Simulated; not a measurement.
# C(111) slab, H on both faces (160 atoms) in motion, part 2 of 2

Wanted: a short trajectory of C(111) slab, H on both faces (160 atoms) with its pair distributions.

Kohn-Sham DFT, RPBE+D3(BJ), PAW (set soft_2), plane waves.

The cell: 128 C and 32 H. The Brillouin zone is sampled at Γ only, in a cell whose shortest periodic width is 9 Å.

So far. Step 3 (Dynamics started at 900 K): Over the second half of 79 fs the temperature averages 591 K with swings of 25 K r.m.s. The conserved energy stays within 0.25 meV/atom, peak to peak. From first frame to last H has the largest mean square displacement, 0.037 Å² at the end; the farthest move is 0.36 Å. The mean temperature of 591 K lies well off the 900 K of the input, so the thermostat hasn't yet brought the run to equilibrium. The run spans 0.08 ps, too short for its means to be equilibrium values.

## Step 4: Distances and neighbours late in the run

The g(r) is a mean over the second half; what follows it is taken at the last frame.

Bonds before and after, by the cutoffs listed below:

| pair | bonds before | bonds after | mean before (Å) | mean after (Å) | spread before (Å) | spread after (Å) |
| --- | --- | --- | --- | --- | --- | --- |
| C-C | 240 | 240 | 1.545 | 1.545 | 0.027 | 0.045 |
| C-H | 32 | 32 | 1.089 | 1.087 | 0.026 | 0.045 |

Mean of 15 frames; normalised to the volume that the atoms fill. g(r), total and by pair (bins of 0.2 Å):

| r (Å) | total | C-C | C-H | H-H |
| --- | --- | --- | --- | --- |
| 1.00 | 0.34 | 0.00 | 1.06 | 0.00 |
| 1.20 | 0.45 | 0.00 | 1.39 | 0.00 |
| 1.40 | 0.66 | 1.03 | 0.00 | 0.00 |
| 1.60 | 2.41 | 3.77 | 0.00 | 0.00 |
| 1.80 | 0.00 | 0.00 | 0.00 | 0.00 |
| 2.00 | 0.17 | 0.00 | 0.52 | 0.10 |
| 2.20 | 0.48 | 0.00 | 1.32 | 1.44 |
| 2.40 | 1.48 | 2.00 | 0.16 | 3.87 |
| 2.60 | 2.38 | 3.03 | 0.78 | 4.64 |
| 2.80 | 0.93 | 0.70 | 1.33 | 1.36 |
| 3.00 | 1.82 | 2.70 | 0.27 | 0.13 |
| 3.20 | 0.12 | 0.01 | 0.37 | 0.01 |
| 3.40 | 0.43 | 0.21 | 0.93 | 0.00 |
| 3.60 | 0.64 | 0.86 | 0.27 | 0.00 |
| 3.80 | 0.93 | 1.32 | 0.26 | 0.00 |
| 4.00 | 0.64 | 0.65 | 0.65 | 0.22 |
| 4.20 | 0.67 | 0.50 | 0.93 | 1.19 |
| 4.40 | 1.84 | 2.41 | 0.74 | 1.62 |
| 4.60 | 1.14 | 1.39 | 0.68 | 0.76 |
| 4.80 | 0.26 | 0.16 | 0.40 | 0.58 |
| 5.00 | 0.87 | 0.94 | 0.69 | 1.29 |
| 5.20 | 1.22 | 1.44 | 0.85 | 0.87 |
| 5.40 | 0.64 | 0.52 | 0.92 | 0.14 |
| 5.60 | 0.92 | 1.26 | 0.35 | 0.01 |
| 5.80 | 0.56 | 0.77 | 0.20 | 0.00 |
| 6.00 | 0.28 | 0.16 | 0.55 | 0.00 |
| 6.20 | 0.61 | 0.55 | 0.80 | 0.05 |
| 6.40 | 0.89 | 0.93 | 0.87 | 0.44 |

Bonds by pair of elements; cutoffs follow the first minimum of g(r), held within bounds set by covalent radii, and pairs that aren't listed don't count as bonded:

| pair A-B | cutoff (Å) | bonds | mean length (Å) | spread (Å) | shortest (Å) | B about A | A about B |
| --- | --- | --- | --- | --- | --- | --- | --- |
| C-C | 1.85 | 240 | 1.54 | 0.045 | 1.43 | 3.75 | 3.75 |
| C-H | 1.34 | 32 | 1.09 | 0.045 | 0.999 | 0.25 | 1 |

How many atoms have how many bonded neighbours:

| element | mean | 1 | 4 |
| --- | --- | --- | --- |
| C | 4 | 0 | 128 |
| H | 1 | 32 | 0 |

Bond angles (no mean is given where the spread exceeds 20°):

| angle | count | mean (°) | spread (°) |
| --- | --- | --- | --- |
| C-C-C | 672 | 110 | 2.9 |
| C-C-H | 96 | 109 | 5.4 |

By these cutoffs all C atoms have 4 and all H atoms have 1 bonded neighbour. The C-C-C angle averages 110° with a spread of 3°.

## Step 5: Single point at the last frame

The last frame is solved once more, with the analyses that the dynamics left out.

File input.yaml:

```yaml
crystal:
  lattice:
    - [10.089, 0.0, 0.0]
    - [-5.0445, 8.73733, 0.0]
    - [0.0, 0.0, 20.87308]
  atoms:
    - { symbol: C, position: [0.32905, 0.91299, 0.36145] }
    - { symbol: C, position: [0.24176, 0.00377, 0.33429] }
    - { symbol: C, position: [0.16682, 0.8305, 0.46479] }
    - { symbol: C, position: [0.33502, 0.92056, 0.43674] }
    - { symbol: C, position: [0.25244, 0.99672, 0.55931] }
    - { symbol: C, position: [0.1666, 0.83266, 0.53726] }
    - { symbol: C, position: [0.32832, 0.92111, 0.65782] }
    - { symbol: C, position: [0.25431, 0.00492, 0.63495] }
    - { symbol: C, position: [0.33412, 0.66625, 0.36329] }
    - { symbol: C, position: [0.25481, 0.74614, 0.34218] }
    - { symbol: C, position: [0.16854, 0.5811, 0.46345] }
    - { symbol: C, position: [0.32907, 0.65803, 0.43616] }
    - { symbol: C, position: [0.24651, 0.74918, 0.55805] }
    - { symbol: C, position: [0.16484, 0.58202, 0.53528] }
    - { symbol: C, position: [0.33343, 0.6705, 0.66492] }
    - { symbol: C, position: [0.25301, 0.75131, 0.63634] }
    - { symbol: C, position: [0.57782, 0.91261, 0.36683] }
    - { symbol: C, position: [0.49543, 0.98894, 0.33554] }
    - { symbol: C, position: [0.41896, 0.83682, 0.46137] }
    - { symbol: C, position: [0.58627, 0.91382, 0.44073] }
    - { symbol: C, position: [0.49813, 0.99556, 0.56352] }
    - { symbol: C, position: [0.41742, 0.83612, 0.5377] }
    - { symbol: C, position: [0.58535, 0.91683, 0.65983] }
    - { symbol: C, position: [0.50039, 0.99768, 0.63508] }
    - { symbol: C, position: [0.3283, 0.41726, 0.36856] }
    - { symbol: C, position: [0.24641, 0.50104, 0.34111] }
    - { symbol: C, position: [0.16305, 0.33015, 0.46301] }
    - { symbol: C, position: [0.34553, 0.4247, 0.43914] }
    - { symbol: C, position: [0.25233, 0.49799, 0.56191] }
    - { symbol: C, position: [0.16333, 0.33867, 0.53567] }
    - { symbol: C, position: [0.33448, 0.41809, 0.66072] }
    - { symbol: C, position: [0.25393, 0.49988, 0.63706] }
    [... 122 atom lines left out ...]
    - { symbol: H, position: [0.76862, 0.25095, 0.28989] }
    - { symbol: H, position: [0.82264, 0.15928, 0.70892] }
    - { symbol: H, position: [0.00821, 0.51823, 0.29128] }
    - { symbol: H, position: [0.07268, 0.38611, 0.70751] }
    - { symbol: H, position: [0.97856, 0.25093, 0.28923] }
    - { symbol: H, position: [0.05294, 0.17159, 0.71091] }
kpoints:
  mp_grid: { grid: [1, 1, 1] }
hamiltonian:
  xc: rpbe
  dispersion: d3bj
scf:
  occupations: { method: fermi_dirac, width: 0.05 }
output:
  forces: true
  populations: true
  dos:
    method: { smearing: { sigma: 0.1 } }
    de: 0.1
    projected:
      site_lists:
        C: [C]
        H: [H]
        hydrogen: [128, 129, 130, 131, 132, 133, 134, 135, 136, 137, 138, 139, 140, 141, 142, 143, 144, 145, 146, 147, 148, 149, 150, 151, 152, 153, 154, 155, 156, 157, 158, 159]
  eigenvalues: true
  write_density: true
  write_potential: true
  volumetric_format: npy
  elf: true
```

The run is started by

```bash
> dft run input.yaml --threads 4 --pin off --max-ram 8192MiB --backend cpu --events-out ev --progress --plain --runs-dir out
```

Numbers of over 12 decimals in the logs are rounded to 6 here.

The program printed:

```text
[...]
Crystal: 160 atoms, lattice volume = 1839.981 Å³
Basis set: ecut = 420 eV, 35925 PW (Γ), exchange–correlation on 144×144×288 points (8 copies of the dense FFT grid, shifted against one another)
Bands: 432, of which v1, the nominal top of the filled ones, is band 272 counted from 1 (271 counted from 0)
Symmetry: 1 space group operations
[...]
k-points: 1
[...]
SCF iter   1: F=—  HF=-32838.324079 eV  |F-HF|=—  |Δ(HF+E_count)|=         —  Δρ=4.73e-3  dr2=9.67e-1  ethr=1.77e-3  ⟨swp⟩=10.0  Hψ=2442  notcnv=0  defer=94
[...]
SCF iter   8: F=-32838.168818 eV  HF=-32838.168818 eV  |F-HF|=1.76e-8  |Δ(HF+E_count)|=   2.24e-7  Δρ=1.79e-6  dr2=5.92e-8  ethr=1.84e-11  ⟨swp⟩=31.0  Hψ=5276  notcnv=0
SCF 1 converged in 8 iterations: F = -32838.168818 eV  dr2 = 5.92e-8
[...]
WARN: The output density's exchange-correlation potential varies sharply where the density is thin. Do not read a vacuum level from v_tot or v_xc, or from such a field of the output density. On a cell that repeats whose density bears no net charge and no dipole along the vacuum's axis use v_es (v_loc + v_h of the components); [...]
SCF converged after 8 iterations
Free energy (F): -32838.168818 eV
[...]
Internal energy: -32838.168818 eV  (E = F + TS)
E sigma→0 (E₀):  -32838.168818 eV
Fermi energy:    4.693141 eV
[...]
--- Forces (eV/Å), atoms counted from 1 ---
  atom   1  C      0.33558769     1.67543226    -0.52853380
  atom   2  C      2.76475218    -1.13414822     6.24754516
  atom   3  C      0.17986468     2.36454554    -1.81554576
  atom   4  C      0.53911110    -0.27603919     0.81698086
  atom   5  C     -2.74432137     1.17850576     1.64365483
  atom   6  C     -0.35694809    -0.42240920    -0.82618191
  atom   7  C      3.34797824    -1.57931784    -2.11419021
  atom   8  C     -1.10938457    -0.25779470    -0.42480017
  atom   9  C     -0.91593214    -1.61672242     2.69948104
  atom  10  C     -3.49339023     0.60189998    -0.17140063
  atom  11  C     -1.18809728     0.57727788    -0.27665576
  atom  12  C      0.16790789     3.30499919     1.87431385
  atom  13  C      1.87596595    -0.48630129     3.05995848
  atom  14  C      0.28854036     0.18357350     2.59645625
[...]
atom 159  H      0.69700925     0.14980606    -0.28758044
  atom 160  H      0.98827508    -0.66748585    -0.05272546
  max |Σ_I F_I| component: 2.57e-5 eV/Å
--- Band table (eV) ---
[...]
--- Löwdin populations: 160 sites ---
  site symbol       q [e]
     0      C      3.9657
     1      C      4.1553
     2      C      3.9801
[...]
159      H      0.8580
  spilling = 0.005077 (of n_electrons = 544.000000)
```

The job ended after 35 s (4 threads of Arm Neoverse V2, shared host; peak memory 2.5 GiB).

The program notes that the exchange-correlation potential is rough where the density is thin.

Numbers from this run:

```yaml
free_energy: -32838.1688 eV
free_energy_per_atom: -205.2386 eV/atom
scf_cycles: 8
r_m_s_force_component: 1.5 eV/Å
longest_force: 6.925 eV/Å
fermi_energy: 4.693 eV
spacing_of_highest_filled_and_lowest_empty_level: 2.481 eV
potential_in_mid_vacuum_over_the_fermi_level: 2.113 eV
potential_4p5_a_over_the_upper_face: 2.109 eV
potential_4p5_a_under_the_lower_face: 2.118 eV
spilling_of_the_projection: 0.005077
```

Length of the force by element:

| element | coordination | atoms | mean length of the force (eV/Å) | spread | least | most |
| --- | --- | --- | --- | --- | --- | --- |
| C | all | 128 | 2.52 | 1.14 | 0.455 | 6.93 |
| H | all | 32 | 1.52 | 0.920 | 0.277 | 4.29 |

Löwdin charges by element (they lack the spilled electrons, 0.017 e an atom on average):

| element | coordination | atoms | mean charge (e) | spread | least | most |
| --- | --- | --- | --- | --- | --- | --- |
| C | all | 128 | -0.0168 | 0.0682 | -0.164 | 0.0482 |
| H | all | 32 | 0.153 | 0.0189 | 0.105 | 0.192 |

By region:

| region | atoms | mean length of the force (eV/Å) |
| --- | --- | --- |
| slab | 128 | 2.52 |
| hydrogen | 32 | 1.52 |

States in the cell by windows of 1 eV, zero at the Fermi level; the larger projections on atomic orbitals stand beside the total:

| from (eV) | to (eV) | total | C p | C s | H s | hydrogen |
| --- | --- | --- | --- | --- | --- | --- |
| -14 | -13 | 17.4 | 10.6 | 5.9 | 0.7 | 0.7 |
| -13 | -12 | 33.6 | 20.8 | 10.9 | 1.6 | 1.6 |
| -12 | -11 | 28.1 | 18.5 | 8.6 | 0.9 | 0.9 |
| -11 | -10 | 24.2 | 15.9 | 5.8 | 2.2 | 2.2 |
| -10 | -9 | 25.2 | 22.3 | 1.7 | 1.1 | 1.1 |
| -9 | -8 | 47.3 | 39.5 | 5.1 | 2.5 | 2.5 |
| -8 | -7 | 54.2 | 44.4 | 5.3 | 4.3 | 4.3 |
| -7 | -6 | 39.2 | 34.8 | 2.1 | 2.3 | 2.3 |
| -6 | -5 | 51.5 | 45.9 | 2.2 | 3.3 | 3.3 |
| -5 | -4 | 45.0 | 41.3 | 0.7 | 2.9 | 2.9 |
| -4 | -3 | 25.9 | 25.0 | 0.2 | 0.7 | 0.7 |
| -3 | -2 | 21.6 | 20.3 | 0.3 | 1.0 | 1.0 |
| -2 | -1 | 6.1 | 6.0 | 0.0 | 0.0 | 0.0 |
| -1 | 1 | 0.0 | 0.0 | 0.0 | 0.0 | 0.0 |
| 1 | 2 | 4.0 | 0.4 | 0.1 | 0.7 | 0.7 |
| 2 | 3 | 25.2 | 3.3 | 2.1 | 5.3 | 5.3 |
| 3 | 4 | 16.2 | 7.1 | 4.3 | 0.7 | 0.7 |
| 4 | 5 | 41.4 | 15.9 | 8.0 | 2.0 | 2.0 |

Between -23 and -14 eV lie 125 more states.

The levels nearest the highest filled one (over half full), pooled over k-points and spins:

| level less the highest filled one (eV) | occupation |
| --- | --- |
| -1.42 | 2 |
| -1.05 | 2 |
| -0.913 | 2 |
| -0.672 | 2 |
| -0.0523 | 2 |
| 0 | 2 |
| 2.48 | 0 |
| 2.53 | 0 |
| 3.78 | 0 |
| 3.85 | 0 |
| 3.88 | 0 |
| 3.90 | 0 |

Planar average of the electrostatic potential energy along the normal, with the Fermi level as zero, after a running mean with a triangular window 4 Å wide at its base:

| height (Å) | potential energy (eV) |
| --- | --- |
| 0.0 | 2.11 |
| 0.6 | 2.12 |
| 1.2 | 2.12 |
| 1.7 | 2.12 |
| 2.3 | 2.12 |
| 2.9 | 2.11 |
| 3.6 | 2.05 |
| 4.2 | 1.77 |
| 4.8 | 1.06 |
| 5.4 | -0.81 |
| 5.9 | -4.00 |
| 6.5 | -7.29 |
| 7.1 | -10.23 |
| 7.7 | -11.90 |
| 8.3 | -12.21 |
| 8.8 | -12.28 |
| 9.4 | -12.32 |
| 10.0 | -12.30 |
| 10.7 | -12.30 |
| 11.3 | -12.34 |
| 11.9 | -12.28 |
| 12.5 | -12.18 |
| 13.0 | -11.99 |
| 13.6 | -10.72 |
| 14.2 | -8.04 |
| 14.8 | -4.84 |
| 15.4 | -1.54 |
| 15.9 | 0.71 |
| 16.5 | 1.62 |
| 17.1 | 1.99 |
| 17.8 | 2.09 |
| 18.4 | 2.10 |
| 19.0 | 2.11 |
| 19.6 | 2.11 |
| 20.1 | 2.11 |
| 20.7 | 2.11 |

Valence density in the ca plane at fractional y = 0.001, with atoms of C and H within 0.2 Å of it. It is the smooth field of the valence electrons, not physical close to the nuclei.

Ten even steps from '0' (0.0 e/Å³) to '9' (1.9 e/Å³), each cell a mean:
```
00124686310011001488667862000000000000000000
00001244211243212454223442100000000000000000
00000134322477322342101232100000000000000000
00000135322355212343112332100000000000000000
00013477411121101477445652000000000000000000
00168898410000001489878973000000000000000000
00146788410011001488767873100000000000000000
00011245311233212464223553100000000000000000
00000123322366422342101232100000000000000000
00000133211244212343112342100000000000000000
00123465210111101367545763100000000000000000
00367886310000001489989973000000000000000000
00366786210011001378767873000000000000000000
00012344211233211355323552100000000000000000
00000123212466322343111343210000000000000000
00000133212354212453112453110000000000000000
00012464210111101487545873100000000000000000
00258986200000001599878973100000000000000000
00279997310011001488657873100000000000000000
00123465311243211354223553100000000000000000
00000133212476322332101343210000000000000000
00001233211354212343112453110000000000000000
00135676310111111476446862100000000000000000
00279997310000001589889972000000000000000000
```
Columns run along c (16.0 Å, from fractional 0.23 to 1.00 of the cell), rows up along a (10.1 Å). Atoms in or near the plane, at fractional coordinates: C at (0.33, 0.24), C at (0.56, 0.25), C at (0.63, 0.25), C at (0.34, 0.50), C at (0.56, 0.50), C at (0.64, 0.50), C at (0.34, 0.75), C at (0.56, 0.75), C at (0.64, 0.75), C at (0.34, 0.00), C at (0.56, 0.00), C at (0.63, 0.01), H at (0.29, 0.24), H at (0.28, 0.48) and more.

Electrostatic potential energy in the ca plane at fractional y = 0.001, with atoms of C and H within 0.2 Å of it. With pseudopotentials it is smooth inside the atoms' cores, unlike the true potential.

Ten even steps from '0' (-54 eV) to '9' (7 eV), each cell a mean:
```
99999999999999998851279999999983037512799999
99999999999999999988889998889987789888899999
99999999999999999999878987789987899998899999
99999999999999999998878988789988889988899999
99999999999999999885479999999986358744799999
99999999999999995440048999999982006400499999
99999999999999997661158999999984127511599999
99999999999999999987789998889987789877899999
99999999999999999999888988788887899998889999
99999999999999999998888998889988889988899999
99999999999999999864589999999987457744799999
99999999999999974620169999999983005400599999
99999999999999974641279999999985126511699999
99999999999999999987789998889987778877899999
99999999999999999999889987789987899998789999
99999999999999999999889988889987889988789999
99999999999999999976789999999985358744799999
99999999999999996620179999999971016400599999
99999999999999983420179999999984137511699999
99999999999999998875689998889988789877899999
99999999999999999999888987778988899988789999
99999999999999999998889988889988899988789999
99999999999999997763489999999986368634799999
99999999999999983420069999999971016200699999
```
Columns run along c (16.0 Å, from fractional 0.00 to 0.77 of the cell; values clipped at the 3rd and 97th percentile), rows up along a (10.1 Å). Atoms in or near the plane, at fractional coordinates: C at (0.33, 0.24), C at (0.56, 0.25), C at (0.63, 0.25), C at (0.34, 0.50), C at (0.56, 0.50), C at (0.64, 0.50), C at (0.34, 0.75), C at (0.56, 0.75), C at (0.64, 0.75), C at (0.34, 0.00), C at (0.56, 0.00), C at (0.63, 0.01), H at (0.29, 0.24), H at (0.28, 0.48) and more.

Mean Löwdin charges: C -0.02, H +0.15 e (they miss 0.51 % of the electrons, so they add up to more than the cell's charge). Charges this small depend on the projection, at times even in sign. The potential stands 3.35 eV above the highest filled level over the upper face and 3.36 eV under the lower one, a reading of the ionisation potential at this level on the run's k-points.

The surroundings of C2, which bears the longest force, nearest first, numbered as they follow in the input and with coordinates relative to it.

| atom | x | y | z | distance (Å) | bonds | Löwdin charge (e) | Fx | Fy | Fz (eV/Å) |
| --- | --- | --- | --- | --- | --- | --- | --- | --- | --- |
| C2 | 0.00 | 0.00 | 0.00 | 0.00 | 4 | -0.16 | 2.76 | -1.13 | 6.25 |
| H129 | -0.10 | 0.11 | -1.00 | 1.01 | 1 | 0.19 | 0.02 | -0.17 | -3.41 |
| C73 | -1.13 | -0.82 | 0.62 | 1.53 | 4 | 0.05 | -0.91 | 2.00 | -1.36 |
| C49 | 0.06 | 1.44 | 0.60 | 1.56 | 4 | 0.04 | 0.44 | 0.22 | 0.85 |
| C1 | 1.34 | -0.79 | 0.57 | 1.66 | 4 | 0.03 | 0.34 | 1.68 | -0.53 |
| C74 | -2.37 | -0.09 | 0.06 | 2.37 | 4 | -0.15 | -2.15 | 1.22 | 3.16 |
| H147 | -2.25 | -0.18 | -0.98 | 2.46 | 1 | 0.17 | -0.38 | 0.24 | -1.76 |
| C98 | -1.11 | -2.23 | 0.13 | 2.49 | 4 | -0.13 | -0.58 | -0.25 | 0.36 |
| C50 | -1.18 | 2.21 | 0.21 | 2.51 | 4 | -0.13 | -0.79 | -0.65 | 0.16 |
| C76 | -1.13 | -0.78 | 2.11 | 2.52 | 4 | 0.02 | 0.91 | 0.16 | 1.97 |

The column of bonds counts only the pairs C-C within 1.85 Å, C-H within 1.34 Å; other neighbours, such as metal atoms beside each other in a compound, aren't counted, and periodic images can show an atom twice.

## Step 6: Summary of results

```json
{"mean temperature, second half": "590.6 K", "temperature swing, second half": "24.99 K", "slope of the conserved energy against time, by least squares": "0.3779 meV/atom/ps", "free energy per atom": "-205.2386 eV/atom", "r.m.s. force component": "1.5 eV/Å", "gap (highest filled to lowest empty level)": "2.481 eV", "potential in mid-vacuum, over the Fermi level": "2.113 eV", "wall time of the 3 DFT runs": "23 min"}
```

In words: Over the second half of 79 fs the temperature averages 591 K with swings of 25 K r.m.s. The conserved energy stays within 0.25 meV/atom, peak to peak. The mean temperature of 591 K lies well off the 900 K of the input, so the thermostat hasn't yet brought the run to equilibrium. The run spans 0.08 ps, too short for its means to be equilibrium values. With the cutoffs above, all C atoms have 4 and all H atoms have 1 bonded neighbour. The highest filled and lowest empty levels differ by 2.48 eV at Γ alone; the mesh holds the band edges only if they fold onto it, so the gap at this level can be narrower or closed, and states at the surface or the caps may set it. The potential stands 3.35 eV above the highest filled level over the upper face and 3.36 eV under the lower one, a reading of the ionisation potential at this level on the run's k-points.

[Logs are printed without paths, hosts, clocks, repeated set-up lines and the standing remarks that a program may print on its own settings, such as how far it seeks lower states.]

[Hosts, paths, dates, database ids (printed as entryN), source tags and the programs' standing remarks are cut or masked in the printed files.]
